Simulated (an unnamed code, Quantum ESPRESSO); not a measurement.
# AlAs (zinc blende): bulk modulus from a few volumes

How stiff is zinc blende AlAs under hydrostatic load? Each row scales the relaxed cell evenly and relaxes the atoms. The phase is followed to these pressures whether or not it stays the stable one.

Calculated with the unnamed code, PBEsol, PAW files of the set soft_1, cutoff 600 eV, Fermi–Dirac smearing 0.02 eV, k-mesh 8×8×8, no spin polarisation, no spin-orbit coupling.

Reference cell, relaxed at zero pressure with PBEsol (F-43m): a = 4.0125 Å, b = 4.0125 Å, c = 4.0125 Å, α = 60.00°, β = 60.00°, γ = 60.00°.

```csv
atom,x,y,z
As,0.7500,0.7500,0.7500
Al,0.0000,0.0000,0.0000
```

| V (Å³/atom) | V/V0 | P (GPa) | E − E0 (meV/atom) |
| --- | --- | --- | --- |
| 21.4691 | 0.9400 | 5.094 | 20.6 |
| 21.9259 | 0.9600 | 3.216 | 8.8 |
| 22.3826 | 0.9800 | 1.524 | 2.1 |
| 23.7530 | 1.0400 | −2.604 | 7.7 |
| 24.2098 | 1.0600 | −3.714 | 16.7 |

V0 = 22.8394 Å³ an atom, where the residual pressure P0 is +0.001 GPa. **Question.** Fit the Birch–Murnaghan law and give the pressure and the energy at V = 23.2962 Å³ an atom, a row left out above.

With the Eulerian strain f = ½[(V0/V)^(2/3) − 1] and F = (P − P0)/[3f(1 + 2f)^(5/2)], the third-order law is the line F = B0 + (3/2) B0 (B′ − 4) f.

```csv
f,F (GPa)
0.02106,72.73
0.01379,72.59
0.00678,72.40
−0.01290,71.84
−0.01905,71.63
```

A straight line through the 5 rows: the means are 0.001936 for f and 72.238 for F, Σ(Δx)² = 0.00119 and ΣΔxΔy = 0.03303, so the slope is 0.03303/0.00119 = 27.751 and the intercept 72.238 − (27.751)(0.001936) = 72.184.

Hence B0 = 72.2 GPa and B′ = 4 + (27.8)/(1.5 × 72.2) = 4.26. For the withheld volume f = −0.00656, F = 72.00 GPa and P = −1.37 GPa. The run itself gives −1.37 GPa, so the estimate misses by 0.00 GPa, a rounding's worth.

Integrating the same law gives E − E0 = (9/2) B0 V0 f²[1 + (B′ − 4) f] + P0(V0 − V), with 1 GPa Å³ = 6.2415 meV: 2.0 meV an atom. The run itself gives 2.0 meV, so the estimate misses by 0.0 meV, a rounding's worth.

The same fit over all rows at other levels or in other programs gives B0 = 72 GPa with PBEsol (Quantum ESPRESSO, GBRV), 72 GPa with PBEsol (Quantum ESPRESSO, PseudoDojo) and 76 GPa with LDA (Quantum ESPRESSO, GBRV).

Wall times in the study that this comes from, which may hold more runs than are used here (AlAs, 2 atoms), on shared hosts:

| program | run | level | k-mesh | cutoff | hardware | runs | wall time |
| --- | --- | --- | --- | --- | --- | --- | --- |
| unnamed code | cell relaxation | PBEsol | 9×9×9 | 600 eV | 8 threads of Arm Neoverse V2 | 1 | 2 s |
| unnamed code | relaxation of atoms and bands | PBEsol | 8×8×8 | 600 eV | 8 threads of Arm Neoverse V2 | 7 | 1.8 to 1.9 s each |

[Logs are printed without paths, hosts, clocks, repeated set-up lines and the standing remarks that a program may print on its own settings, such as how far it seeks lower states.]

[This study's Quantum ESPRESSO runs used version 7.5.]
